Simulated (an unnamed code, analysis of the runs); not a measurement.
# (CH2)3 chain with nitrile ends, between Au electrodes: current against bias, fitted and tested on a withheld row

System: (CH2)3 chain with nitrile ends, between Au electrodes, 47 Au, 2 N, 5 C and 6 H in the cell. Electrodes: Au; the apex atoms were set 10.505 Å apart; the free molecule is N#CCCCC#N. Cell as run: a = 8.825, b = 8.825, c = 24.579 Å, angles 90.0, 90.0, 60.0°, 60 atoms. From the study “A homologous series of junctions, from (CH2)3 chain with nitrile ends, between Au (111) faces with adatoms”.

Method: DFT PBE, plane waves, PAW; relaxation of a junction, electrodes held but for their tips; Landauer integrals over the computed T(E), interpolated linearly between its energies (unnamed code). The program's warnings: lead step over 25 meV and xc potential rough in thin density. Semilocal functionals put a molecule's frontier levels too near the Fermi level, so conductances off resonance usually come out too high. The mesh of 4 × 4 points across the current is coarse: where the lead's channel count steps, T(E) can show bumps that belong to the mesh. Spin-orbit coupling is left out, which matters for the bands of heavy atoms. A cell with an odd number of electrons ran without spin; a level of the scatterer near the Fermi level could split if spin were allowed.

Current from the zero-bias T(E). The two levels move by half the bias each and T(E) is held rigid.

Results; the value marked ? is withheld:

```csv
bias (V),current (μA)
0,0.0000
0.1,?
0.2,0.0213
0.3,0.0331
0.4,0.0463
0.5,0.0612
0.6,0.0769
0.7,0.0915
0.8,0.1058
```

Fit the rows given and predict the current at bias = 0.1 V.

**Law.** With a transmission fixed at zero bias and a window split evenly, the current is odd in the bias: the first term is the conductance and the next ones follow the change of the transmission across the window. In symbols, I = c1 V + c3 V³ + c5 V⁵, with current in μA.

**Fit.** Least squares on 7 rows gives c1 = 0.102259, c3 = 0.100683 and c5 = -0.084473.

```csv
bias (V),computed,fit,computed − fit
0.2,0.0213,0.02123,0.00007
0.3,0.0331,0.03319,-0.00009
0.4,0.0463,0.04648,-0.00018
0.5,0.0612,0.06108,0.00012
0.6,0.0769,0.07653,0.00037
0.7,0.0915,0.09192,-0.00042
0.8,0.1058,0.10568,0.00012
```

In this fit the linear term is a conductance of 0.00132 G₀ (G₀ = 77.48 μS).

**Prediction.** At bias = 0.1 V the law predicts 0.01033 μA. The computed value is 0.0104 μA, within one unit of its last digit of the prediction. The row lies between zero, where the law vanishes, and the first fitted row, so this is an interpolation. The miss is of the size of the rounding of the printed values.

Run time: 3.5 min on 1 × NVIDIA GB200 (shared by up to 2 runs) with 16 threads of Arm Neoverse V2, shared host (unnamed code, SCF, transmission and DOS, PBE, H6Au47C5N2, 60 atoms, k-mesh 4×4×1, cutoff 420 eV).

[Logs are printed without paths, hosts, clocks, repeated set-up lines and the standing remarks that a program may print on its own settings, such as how far it seeks lower states.]

[Hosts, paths, dates, database ids (printed as entryN), source tags and the programs' standing remarks are cut or masked in the printed files.]
